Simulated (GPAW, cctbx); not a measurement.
# MgSc: what bonding does to one electron reflection, worked out

MgSc, Pm-3m (no. 221), a = 3.5934 Å, b = 3.5934 Å, c = 3.5934 Å, α = 90.00°, β = 90.00°, γ = 90.00°.

| atom | mult. | x | y | z |
| --- | --- | --- | --- | --- |
| Sc1 | 1 | 1/2 | 1/2 | 1/2 |
| Mg1 | 1 | 0 | 0 | 0 |

The structure was built from the caesium chloride structure type, with a starting volume within about 10 % of a database entry's, and then relaxed; it need not be the stable form.

A DFT run (GPAW, PBE, 450 eV, 7×7×7 k-points, Fermi–Dirac width 0.1 eV) gives the static X-ray structure factor of 111 as 5.842 e for the conventional cell; superposed free atoms give 5.785 e. **Problem.** Find the Fourier component V of the crystal potential and the two-beam extinction distance at 300 kV in both cases.

## Step 1: Geometry

The cell volume is Ω = 46.40 Å³ and d(111) = 2.0747 Å, so g = 1/d = 0.4820 Å⁻¹.

## Step 2: The nuclei

Electrons feel nuclei as well as electrons, so the nuclear charges are summed with the same phases.

Phase sums Σ exp(2πi h·x), turned so that the total is real and positive: Sc +1.000, Mg -1.000. Then F_Z = 21 × (+1.000) + 12 × (-1.000) = 9.00 e. The electron term has the same sign for this reflection.

## Step 3: Mott–Bethe

Poisson's equation, term by term, gives V = (e/4πε₀)(F_Z − F)/(πΩg²), with e/4πε₀ = 14.3996 V Å.

The prefactor is 14.3996 × 2.0747²/(π × 46.40) = 0.42521 V per electron. Free atoms: (9.00 − 5.785) × 0.42521 = 1.367 V. Crystal: (9.00 − 5.842) × 0.42521 = 1.343 V. F changes by +0.99 % and V by -1.8 %: the same 0.06 e is measured against F_Z − F = 3.2 e in place of F = 5.8 e.

## Step 4: Extinction distance

In the two-beam case ξ = 1/(λU) with U = 2γm₀eV/h², that is ξ = 150.41 V Å²/(γλV).

At 300 kV, λ = 0.01969 Å and γ = 1.5871. Free atoms: ξ = 3521 Å. Crystal: ξ = 3585 Å. The thickness fringes go as sin²(πt/ξ), so the two patterns slip by a quarter of a period when t|1/ξ₁ − 1/ξ₀| = 1/4, at t ≈ 4965 nm, thicker than usual samples. Thermal motion, absorption and many-beam coupling, left out here, change a real pattern.

## Step 5: Answer

V(111) is 1.34 V against 1.37 V, and ξ is 3585 against 3521 Å. Limits: static atoms, two beams.

Measured cost of the runs behind these results (MgSc), on shared hosts:

| program | run | level | atoms | k-mesh | cutoff | hardware | wall time |
| --- | --- | --- | --- | --- | --- | --- | --- |
| GPAW | relaxation | PBE | 2 | 5×5×5 | 570 eV | 4 MPI ranks of Arm Neoverse V1 | 8.9 s |
| GPAW | SCF and density | PBE | 2 | 7×7×7 | 450 eV | 4 MPI ranks of Arm Neoverse V1 | 6.1 s |
| cctbx | structure factors | – | – | – | – | 1 thread of Arm Neoverse V1 | 0.29 s |

Each time is that of one step. Some steps read the files of earlier runs, which need not all be listed here.
